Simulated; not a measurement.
# The stack of 2H-VTe2 under 1T-HfS2, upper layer turned by 180° between two gates

How does the stack of 2H-VTe2 under 1T-HfS2, upper layer turned by 180° take up charge from its gate?

Calculated with an electronic-structure code; plane-wave DFT, PBEsol-D3(BJ), built-in PAW, in the first sound run; inputs show where later runs differ.

### Step 1. The structure

The cell holds 6 atoms: 2 Te, 1 V, 2 S and 1 Hf. Its edges and angles: a = 3.620 Å, b = 3.620 Å, c = 51.045 Å, α = 90.0°, β = 90.0°, γ = 120.0°. Regions: layer 1: 2H-VTe2, 3 atoms (2 Te and 1 V); layer 2: 1T-HfS2, 3 atoms (2 S and 1 Hf). Vacuum lies along c.

As a file:

```cif
data_structure
_symmetry_space_group_name_H-M 'P 1'
_symmetry_Int_Tables_number 1
_cell_length_a 3.6200
_cell_length_b 3.6200
_cell_length_c 51.0455
_cell_angle_alpha 90.000
_cell_angle_beta 90.000
_cell_angle_gamma 120.000
_cell_volume 579.30
loop_
_atom_site_label
_atom_site_type_symbol
_atom_site_fract_x
_atom_site_fract_y
_atom_site_fract_z
_atom_site_occupancy
Te1 Te 0.33333 0.66667 0.40160 1
V2 V 0.00000 0.00000 0.43768 1
Te3 Te 0.33333 0.66667 0.47376 1
S4 S 0.66667 0.33333 0.53547 1
Hf5 Hf 0.33333 0.66667 0.56693 1
S6 S 0.00000 0.00000 0.59840 1
```

### Step 2. Relaxation

The starting cell is a guess, so the in-plane lattice and the atoms are relaxed first, with the slab cut off from its images along the normal.

Input file input.yaml:

```yaml
crystal:
  lattice:
    - [3.62, 0.0, 0.0]
    - [-1.81, 3.1350119617, 0.0]
    - [0.0, 0.0, 51.0454886639]
  atoms:
    - { symbol: Te, position: [0.3333333333, 0.6666666667, 0.4016025811] }
    - { symbol: V, position: [0.0, 0.0, 0.4376814743], spin: 1.0 }
    - { symbol: Te, position: [0.3333333333, 0.6666666667, 0.4737603676] }
    - { symbol: S, position: [0.6666666667, 0.3333333333, 0.5354700325] }
    - { symbol: Hf, position: [0.3333333333, 0.6666666667, 0.5669337257] }
    - { symbol: S, position: [0.0, 0.0, 0.5983974189] }
  periodic: [true, true, false]
magnetization:
  spin_polarized: true
kpoints:
  mp_grid: { grid: [12, 12, 1] }
hamiltonian:
  xc: pbesol
  dispersion: d3bj
scf:
  occupations: { method: fermi_dirac, width: 0.05 }
  convergence: { dr2_threshold: 1.0e-09 }
relax:
  f_tol: 0.004
  max_steps: 90
  cell: {}
output:
  write_potential: true
  write_density: true
  volumetric_format: npy
```

The run is started by

```sh
dft run input.yaml --threads 4 --pin off --max-ram 12288MiB --backend cpu --events-out ev --progress --plain --runs-dir out
```

Numbers of over 12 decimals in the logs are rounded to 6 here.

Output:

```text
Warning: relax.cell: scf.convergence.dr2_threshold = 1e-9 eV is looser than the 1.49319990902e-10 eV advised for a relaxation that steers and ends on the stress (1e-10 eV for each atom of the cell: 6, times the square of relax.cell.stress_2d_tol = 0.05 N/m over 20.0 Å (the atoms' height at the walk's start and 5 Å past either face), 2.494e-2 GPa, over a crystal's default 0.05). What an SCF threshold leaves in a stress goes as its square root, and in the free energy as the threshold itself, and one threshold admits the most on a small cell: [figures from the program's tests cut] Set scf.convergence.dr2_threshold to 1.49319990902e-10 eV or tighter. [rest of the remark cut]
Engine: dft, aarch64-unknown-linux-gnu
Pseudopotentials: kind: paw
Pseudopotential: Te, paw, valence charge 16, recommended cutoff 420 eV (normal), Te.paw
Pseudopotential: V, paw, valence charge 13, recommended cutoff 420 eV (normal), V.paw
Pseudopotential: S, paw, valence charge 6, recommended cutoff 420 eV (normal), S.paw
Pseudopotential: Hf, paw, valence charge 26, recommended cutoff 420 eV (normal), Hf.paw
Functional definition: PBEsol
  exchange = pbesol_x
  correlation = pbesol_c
Crystal: 6 atoms, lattice volume = 579.302 Å³
Basis set: ecut = 420 eV, 11151 PW (Γ), exchange–correlation on 50×50×720 points (8 copies of the dense FFT grid, shifted against one another)
Bands: 51, of which v1, the nominal top of the filled ones, is band 42 counted from 1 (41 counted from 0)
Symmetry: 6 space group operations
Space group: P3m1 (ITA 156), of the structure as read, at distance tolerance 8.3e-5 Å
Magnetic group: BNS 156.49 (UNI 1279), of the structure as read, at distance tolerance 8.3e-5 Å
k-points: 19 of 144 (time reversal used)
Non-local potential: Te, projectors of the file, l = 0: 2, l = 1: 2, l = 2: 2, l = 3: 2
Non-local potential: V, projectors of the file, l = 0: 3, l = 1: 2, l = 2: 3, l = 3: 1
Non-local potential: S, projectors of the file, l = 0: 2, l = 1: 2, l = 2: 2
Non-local potential: Hf, projectors of the file, l = 0: 3, l = 1: 2, l = 2: 2, l = 3: 3
PAW form: soft (Blöchl's): semilocal exchange-correlation on the pseudo side does not see the compensation charge
PAW frozen core: Te, regenerated for the run's functional, and the local potential with it (the file was generated under x = pbe(κ = 0.804, μ = 0.219515), c = pbe(β = 0.066725))
PAW frozen core: V, regenerated for the run's functional, and the local potential with it (the file was generated under x = pbe(κ = 0.804, μ = 0.219515), c = pbe(β = 0.066725))
PAW frozen core: S, regenerated for the run's functional, and the local potential with it (the file was generated under x = pbe(κ = 0.804, μ = 0.219515), c = pbe(β = 0.066725))
PAW frozen core: Hf, regenerated for the run's functional, and the local potential with it (the file was generated under x = pbe(κ = 0.804, μ = 0.219515), c = pbe(β = 0.066725))
PAW one-centre angular grid: Te, 590 points (default); XC on 64 Gauss nodes
PAW one-centre angular grid: V, 590 points (default); XC on 64 Gauss nodes
PAW one-centre angular grid: S, 110 points (default); XC on 64 Gauss nodes
PAW one-centre angular grid: Hf, 590 points (default); XC on 64 Gauss nodes
Starting moments: Σ|m| = 1 μB on 1 of 6 sites
Initial wavefunctions: pseudopotential atomic-orbital guess
Functional: x = pbesol(κ = 0.804, μ = 0.123457), c = pbesol(β = 0.046)
SCF iter   1: F=—  HF=-34064.115480 eV  |F-HF|=—  |Δ(HF+E_count)|=         —  Δρ=1.05e-2 (↑1.05e-2 ↓1.03e-2)  dr2=4.29e0  dr2_m=1.69e-2  M=0.873 μB ∫|m|=1.101 μB  β_m=0.30  ethr=3.10e-3  ⟨swp⟩=16.9  Hψ=12043  notcnv=0  defer=6
Mixer restart at iter 1: flushing history
preconditioner: auto → LDOS  [metal: Δε(μ)=0.050 eV  Ē_g=9.463 eV  σ=0.050 eV  W_gap=0.24  n_scr=32 (ndim 8)  ℏωp=10.6 eV  f_vac=0.726  D(μ)=1.36/eV (n_scr^D=10)]
spin=Collinear: LDOS preconditioning applied to the charge; magnetization (m = ρ↑ − ρ↓) channel mixes plain (no charge-response kernel on spin).
SCF iter   2: F=—  HF=-34063.134328 eV  |F-HF|=—  |Δ(HF+E_count)|=   9.81e-1  Δρ=5.52e-3 (↑5.42e-3 ↓5.52e-3)  dr2=1.72e0  dr2_m=6.60e-3  M=0.897 μB ∫|m|=1.148 μB  β_m=0.33  ethr=3.10e-3  ⟨swp⟩=4.2  Hψ=3902  notcnv=0  defer=71
SCF iter   3: F=—  HF=-34063.002130 eV  |F-HF|=—  |Δ(HF+E_count)|=   1.32e-1  Δρ=3.82e-3 (↑3.39e-3 ↓3.82e-3)  dr2=5.19e-1  dr2_m=4.57e-3  M=0.914 μB ∫|m|=1.187 μB  β_m=0.51  ethr=2.07e-3  ⟨swp⟩=2.0  Hψ=2463  notcnv=0  defer=71
SCF iter   4: F=—  HF=-34062.999228 eV  |F-HF|=—  |Δ(HF+E_count)|=   2.90e-3  Δρ=1.33e-3 (↑1.01e-3 ↓1.33e-3)  dr2=3.27e-2  dr2_m=2.87e-3  M=0.954 μB ∫|m|=1.264 μB  β_m=0.64  ethr=6.25e-4  ⟨swp⟩=3.1  Hψ=3518  notcnv=0  defer=71
SCF iter   5: F=—  HF=-34063.017447 eV  |F-HF|=—  |Δ(HF+E_count)|=         —  Δρ=1.53e-3 (↑1.50e-3 ↓1.53e-3)  dr2=7.43e-3  dr2_m=1.13e-2  M=1.015 μB ∫|m|=1.450 μB  β_m=0.64  ethr=3.94e-5  ⟨swp⟩=3.1  Hψ=4709  notcnv=0  defer=70
SCF iter   6: F=—  HF=-34063.016586 eV  |F-HF|=—  |Δ(HF+E_count)|=         —  Δρ=9.05e-4 (↑9.05e-4 ↓8.23e-4)  dr2=4.13e-3  dr2_m=3.81e-3  M=1.018 μB ∫|m|=1.509 μB  β_m=0.64  ethr=8.95e-6  ⟨swp⟩=2.9  Hψ=4310  notcnv=0  defer=70
SCF iter   7: F=—  HF=-34063.016097 eV  |F-HF|=—  |Δ(HF+E_count)|=   4.88e-4  Δρ=4.82e-4 (↑4.30e-4 ↓4.82e-4)  dr2=5.15e-3  dr2_m=9.69e-4  M=1.021 μB ∫|m|=1.530 μB  β_m=0.67  ethr=4.97e-6  ⟨swp⟩=3.0  Hψ=4299  notcnv=0  defer=70
SCF iter   8: F=—  HF=-34063.015697 eV  |F-HF|=—  |Δ(HF+E_count)|=   4.00e-4  Δρ=3.12e-4 (↑3.12e-4 ↓2.56e-4)  dr2=3.05e-3  dr2_m=3.81e-4  M=1.023 μB ∫|m|=1.544 μB  β_m=0.69  ethr=4.97e-6  ⟨swp⟩=3.1  Hψ=3837  notcnv=0  defer=70
SCF iter   9: F=—  HF=-34063.015635 eV  |F-HF|=—  |Δ(HF+E_count)|=   6.20e-5  Δρ=1.36e-4 (↑1.07e-4 ↓1.36e-4)  dr2=2.55e-4  dr2_m=3.61e-5  M=1.023 μB ∫|m|=1.554 μB  β_m=0.51  ethr=3.67e-6  ⟨swp⟩=2.3  Hψ=3246  notcnv=0  defer=70
SCF iter  10: F=—  HF=-34063.015442 eV  |F-HF|=—  |Δ(HF+E_count)|=   1.93e-4  Δρ=4.04e-5 (↑3.25e-5 ↓4.04e-5)  dr2=1.74e-5  dr2_m=3.20e-6  M=1.024 μB ∫|m|=1.558 μB  β_m=0.63  ethr=3.07e-7  ⟨swp⟩=3.0  Hψ=4182  notcnv=0  defer=70
SCF iter  11: F=—  HF=-34063.015435 eV  |F-HF|=—  |Δ(HF+E_count)|=   7.18e-6  Δρ=1.09e-5 (↑7.56e-6 ↓1.09e-5)  dr2=1.60e-6  dr2_m=3.18e-7  M=1.024 μB ∫|m|=1.560 μB  β_m=0.66  ethr=2.09e-8  ⟨swp⟩=3.0  Hψ=4410  notcnv=0  defer=70
SCF iter  12: F=—  HF=-34063.015436 eV  |F-HF|=—  |Δ(HF+E_count)|=   4.60e-7  Δρ=3.67e-6 (↑3.67e-6 ↓2.40e-6)  dr2=5.70e-7  dr2_m=2.82e-8  M=1.024 μB ∫|m|=1.561 μB  β_m=0.61  ethr=1.93e-9  ⟨swp⟩=3.9  Hψ=4646  notcnv=0  defer=70
[...]
relax step   6: F+E_penalty+E_count = -34063.66957410 eV  Δ(F+E_penalty+E_count) = -1.086e-3 eV  max|allowed force component| = 2.868e-2 eV/Å  Δτ_max = 0.0283 Å  P = -0.022 N/m  Ω = 544.928 Å³  energy of the carried Pulay correction = +1.394e-3 eV  fix = [c, alpha, beta]  reactions: c -0.000 N/m  (10 SCF iters, accepted)
[...]
relax step   7: F+E_penalty+E_count = -34063.66966342 eV  Δ(F+E_penalty+E_count) = -8.932e-5 eV  max|allowed force component| = 3.876e-3 eV/Å  Δτ_max = 0.0055 Å  P = +0.005 N/m  Ω = 544.912 Å³  energy of the carried Pulay correction = +1.395e-3 eV  fix = [c, alpha, beta]  reactions: c +0.000 N/m  (8 SCF iters, accepted)
[...]
relax step   8: F+E_penalty+E_count = -34063.66819860 eV  Δ(F+E_penalty+E_count) = +1.465e-3 eV  max|allowed force component| = 4.056e-3 eV/Å  Δτ_max = 0.0000 Å  P = +0.006 N/m  Ω = 544.912 Å³  fix = [c, alpha, beta]  reactions: c +0.000 N/m  stress off target by 6.29e-3 N/m on what of the cell is left free  SCF on the basis re-selected at this cell (its energy is not comparable with the rows above)  (8 SCF iters)
[...]
relax step   9: F+E_penalty+E_count = -34063.66819950 eV  Δ(F+E_penalty+E_count) = -9.029e-7 eV  max|allowed force component| = 1.760e-3 eV/Å  Δτ_max = 0.0007 Å  P = -0.001 N/m  Ω = 544.912 Å³  fix = [c, alpha, beta]  reactions: c -0.000 N/m  (7 SCF iters, accepted)
iter 1 solved again at ethr=3.26e-7 eV; its pass at ethr=3.10e-3 eV (dr2=2.70e-4 eV) is discarded
SCF iter   1: F=—  HF=-34063.668147 eV  |F-HF|=—  |Δ(HF+E_count)|=         —  Δρ=7.40e-7 (↑7.40e-7 ↓5.47e-7)  dr2=1.60e-8  dr2_m=1.86e-10  M=0.878 μB ∫|m|=1.103 μB  β_m=0.65  ethr=3.26e-7  ⟨swp⟩=5.9  Hψ=21244  notcnv=0
eigensolver tolerance schedule: the retry pair's looser diagonalisation over-reported the residual by 16942.42 of it (diagonalisation noise at an unbounded share of the residual, at the tolerance the schedule requests for it); recorded, not acted on — ethr = c·dr2/N_el stays at c = 1.0e-1
spin=Collinear: LDOS preconditioning applied to the charge; magnetization (m = ρ↑ − ρ↓) channel mixes plain (no charge-response kernel on spin).
SCF iter   2: F=—  HF=-34063.668200 eV  |F-HF|=—  |Δ(HF+E_count)|=   5.26e-5  Δρ=9.28e-7 (↑9.28e-7 ↓5.74e-7)  dr2=2.32e-8  dr2_m=4.77e-10  M=0.878 μB ∫|m|=1.103 μB  β_m=0.30  ethr=1.92e-11  ⟨swp⟩=6.5  Hψ=8250  notcnv=0
SCF iter   3: F=—  HF=-34063.668199 eV  |F-HF|=—  |Δ(HF+E_count)|=   2.11e-9  Δρ=3.87e-7 (↑3.87e-7 ↓2.57e-7)  dr2=3.85e-9  dr2_m=6.20e-11  M=0.878 μB ∫|m|=1.103 μB  β_m=0.40  ethr=1.92e-11  ⟨swp⟩=3.2  Hψ=3353  notcnv=0
SCF iter   4: F=-34063.668199 eV  HF=-34063.668199 eV  |F-HF|=6.55e-11  |Δ(HF+E_count)|=  6.40e-10  Δρ=1.78e-7 (↑1.78e-7 ↓1.36e-7)  dr2=6.18e-10  dr2_m=5.32e-12  M=0.878 μB ∫|m|=1.103 μB  ethr=1.20e-12  ⟨swp⟩=16.7  Hψ=17570  notcnv=0
SCF 10 converged in 4 iterations: F = -34063.668199 eV  dr2 = 6.18e-10
relax step  10: F+E_penalty+E_count = -34063.66819950 eV  Δ(F+E_penalty+E_count) = -2.619e-10 eV  max|allowed force component| = 1.760e-3 eV/Å  Δτ_max = 0.0000 Å  P = -0.001 N/m  Ω = 544.912 Å³  fix = [c, alpha, beta]  reactions: c -0.000 N/m  stress off target by 8.77e-4 N/m on what of the cell is left free  SCF on the basis re-selected at this cell (its energy is not comparable with the rows above)  (4 SCF iters)
basis re-selected at this cell: Δ(F+E_penalty+E_count) = -2.619e-10 eV, ΔP = -0.000 N/m vs the last step (what re-selecting the basis moved, of the pressure what is left beyond the Pulay correction that the steps carried, after the strain that the cell walked since its last selection, with what the two solves' SCF thresholds leave and, on support functions, any second-order correction that the steps lacked; it is no  [...]
WARN: The output density's exchange-correlation potential varies sharply where the density is thin. Do not read a vacuum level from v_tot or v_xc, or from such a field of the output density. On a cell that repeats whose density bears no net charge and no dipole along the vacuum's axis use v_es (v_loc + v_h of the components); under efield.dipole_correction with no amplitude use v_es + v_field, which holds any externa [...]
SCF converged after 4 iterations
Magnetization: 0.8782 μB (41.9391 up, 41.0609 down)
Absolute magnetization: 1.1058 μB (∫|ρ↑−ρ↓|, with the PAW one-centre terms)
Spin contamination: 0.0404 ħ² per cell (⟨S²⟩ above its minimum at these occupations)
Per-site moments (μB) at R_I (Å): [(-0.036094, 1.104772), (0.814628, 1.098287), (-0.027703, 1.098287), (0.000426984, 1.038268), (0.00119454, 1.033987), (0.00030775, 1.033987)]
Free energy (F): -34063.668199 eV
Harris-Foulkes:  -34063.668199 eV  (|F-HF|=6.55e-11)
Internal energy: -34063.650721 eV  (E = F + TS)
E sigma→0 (E₀):  -34063.659460 eV
Entropy (-TS):   -0.017478 eV (-2.913 meV/atom)
Fermi energy:    -5.228718 eV
--- Per-component energies (eV) ---
  E_band       = -2164.496373
  E_kinetic    = 1338.252474
  E_local      = -531411.686745  (includes V_loc(G=0)·N_el)
  E_nonlocal   = -1838.292111
  E_hartree    = 265056.502203
  E_xc         = -868.001904
  E_vxc        = -816.249971  (∫ρ·V_xc dr)
  E_paw        = -18232.695640  (= ΣΔE_a)
  E_vpaw       = 450.478082  (= ΣTr[D̂ρ^β])
  E_aug_tail   = -0.000082  (compensation charges beyond the density's cutoff)
  E_ewald      = 251892.021475
  E_disp       = -2.024690  (pairwise vdW)
  E_core_change = 2.274300  (= ΣΔE_core)
  E_smearing   = -0.017478  (= −TS)
  E_closure    = -0.000000  (closes the sum)
  Σ components = -34063.668199   (vs F -34063.668199, Δ=0.00e0)
--- Forces (eV/Å), atoms counted from 1 ---
  atom   1  Te     0.00000000    -0.00000000    -0.00045115
  atom   2  V      0.00000000     0.00000000     0.00176068
  atom   3  Te    -0.00000000    -0.00000000    -0.00141731
  atom   4  S      0.00000000    -0.00000000     0.00064497
  atom   5  Hf     0.00000000     0.00000000     0.00004262
  atom   6  S      0.00000000     0.00000000    -0.00057785
  max |Σ_I F_I| component: 1.97e-6 eV/Å
--- 2D stress c σ (N/m, compression-positive) ---
       -0.000877      -0.000000      -0.000000
       -0.000000      -0.000877      -0.000000
       -0.000000      -0.000000      -0.000000
  P = ½ c Tr σ = -0.0009 N/m
--- Band table (eV; the first three rows and the last of 38) ---
  k-point 0 ↑: bands = [... 38 lower, -5.9923, -5.6458, -5.6458, -5.2409, -4.0282, -4.0282, -3.4251, -2.0496, ... 5 higher]
  k-point 1 ↑: bands = [... 38 lower, -6.2244, -5.7468, -5.6479, -5.2582, -4.0259, -3.7430, -3.2567, -2.5675, ... 5 higher]
  k-point 2 ↑: bands = [... 38 lower, -6.2580, -6.0040, -5.7823, -5.3984, -4.2868, -3.4557, -3.2025, -3.1878, ... 5 higher]
  k-point 18 ↓: bands = [... 38 lower, -8.1546, -7.6359, -6.1324, -4.4225, -3.6094, -3.2493, -3.0958, -2.7822, ... 5 higher]
  the weakly bound empty levels are not read free of the cell's end (no_gap_told)
--- Relaxed structure (8 steps of the walk, 7 accepted, 2 SCFs on fresh bases) ---
  F+E_penalty+E_count = -34063.66819950 eV   max|allowed force component| = 1.760e-3 eV/Å   (the final SCF, on the basis selected at the relaxed cell)
  cell:  # Å, volume = 544.9117 Å³
    - [3.510905, 0, 0]
    - [-1.755452, 3.040533, 0]
    - [0, 0, 51.0454886639]
  atoms:
    - { symbol: Te, position: [0.333333, 0.666667, 0.407706] }
    - { symbol: V, position: [-7.831030708725649e-18, -2.1587669922548885e-17, 0.441998] }
    - { symbol: Te, position: [0.333333, 0.666667, 0.475817] }
    - { symbol: S, position: [0.666667, 0.333333, 0.533658] }
    - { symbol: Hf, position: [0.333333, 0.666667, 0.562890] }
    - { symbol: S, position: [-1.9244823174985302e-17, -2.1587669922548897e-17, 0.591778] }
```

Run time: 7.1 min. Hardware: 4 threads of Arm Neoverse V1, shared host; peak memory 1.6 GiB.

Step by step:

| step | energy less that of the first step (eV) | largest force component (eV/Å) | volume (Å³) |
| --- | --- | --- | --- |
| 1 | 0.0000 | 1.9470 | 579.30 |
| 2 | -0.5443 | 0.4239 | 566.91 |
| 3 | -0.6459 | 0.1500 | 548.15 |
| 4 | -0.6439 | 0.1613 | 545.48 |
| 5 | -0.6531 | 0.1117 | 543.90 |
| 6 | -0.6541 | 0.0287 | 544.93 |
| 7 | -0.6542 | 0.0039 | 544.91 |
| 8* | -0.6528 | 0.0041 | 544.91 |
| 9 | -0.6528 | 0.0018 | 544.91 |
| 10* | -0.6528 | 0.0018 | 544.91 |

Relaxation steps marked * repeat the geometry before them on a plane-wave basis chosen anew for their cell, so energy and pressure can jump there. Relaxation step 4 was tried and not accepted.

The run keeps the 6 symmetry operations that it works with, so distortions that break them were not tested.

| cell as run | before | after | change |
| --- | --- | --- | --- |
| a (Å) | 3.620 | 3.511 | -3.0 % |
| b (Å) | 3.620 | 3.511 | -3.0 % |

The atoms that moved most (Å, along periodic axes as changes of fractional coordinates times the final cell, across vacuum about the mean position):

| atom | dx | dy | dz | length |
| --- | --- | --- | --- | --- |
| S6 | 0.000 | 0.000 | -0.338 | 0.338 |
| Te1 | 0.000 | 0.000 | 0.312 | 0.312 |
| V2 | 0.000 | 0.000 | 0.220 | 0.220 |
| Hf5 | 0.000 | 0.000 | -0.206 | 0.206 |
| Te3 | 0.000 | 0.000 | 0.105 | 0.105 |
| S4 | 0.000 | 0.000 | -0.092 | 0.092 |

The relaxed structure:

```cif
data_structure
_symmetry_space_group_name_H-M 'P 1'
_symmetry_Int_Tables_number 1
_cell_length_a 3.5109
_cell_length_b 3.5109
_cell_length_c 51.0455
_cell_angle_alpha 90.000
_cell_angle_beta 90.000
_cell_angle_gamma 120.000
_cell_volume 544.91
loop_
_atom_site_label
_atom_site_type_symbol
_atom_site_fract_x
_atom_site_fract_y
_atom_site_fract_z
_atom_site_occupancy
Te1 Te 0.33333 0.66667 0.40771 1
V2 V 0.00000 0.00000 0.44200 1
Te3 Te 0.33333 0.66667 0.47582 1
S4 S 0.66667 0.33333 0.53366 1
Hf5 Hf 0.33333 0.66667 0.56289 1
S6 S 0.00000 0.00000 0.59178 1
```

This step gave:

- energy at zero smearing: -34063.6595 eV
- total moment: 0.8782 μB
- site moments: -0.03609, 0.8146, -0.02770, 4.27e-4, 0.001195, 3.08e-4 μB

Site moment by atom:

| atom | site moment (μB) |
| --- | --- |
| Te1 | -0.036 |
| V2 | 0.815 |
| Te3 | -0.028 |
| S4 | 0.000 |
| Hf5 | 0.001 |
| S6 | 0.000 |

The lattice constant a goes from 3.620 to 3.511 Å.

(Continued in part 2 of 4.)

[Logs are printed without paths, hosts, clocks, repeated set-up lines and the standing remarks that a program may print on its own settings, such as how far it seeks lower states.]

[Hosts, paths, dates, database ids (printed as entryN), source tags and the programs' standing remarks are cut or masked in the printed files.]

[Maps of the electrostatic potential energy from the program leave out the sawtooth potential of an applied field or a dipole correction, so their vacuum need not be flat; planar profiles and work functions include it.]
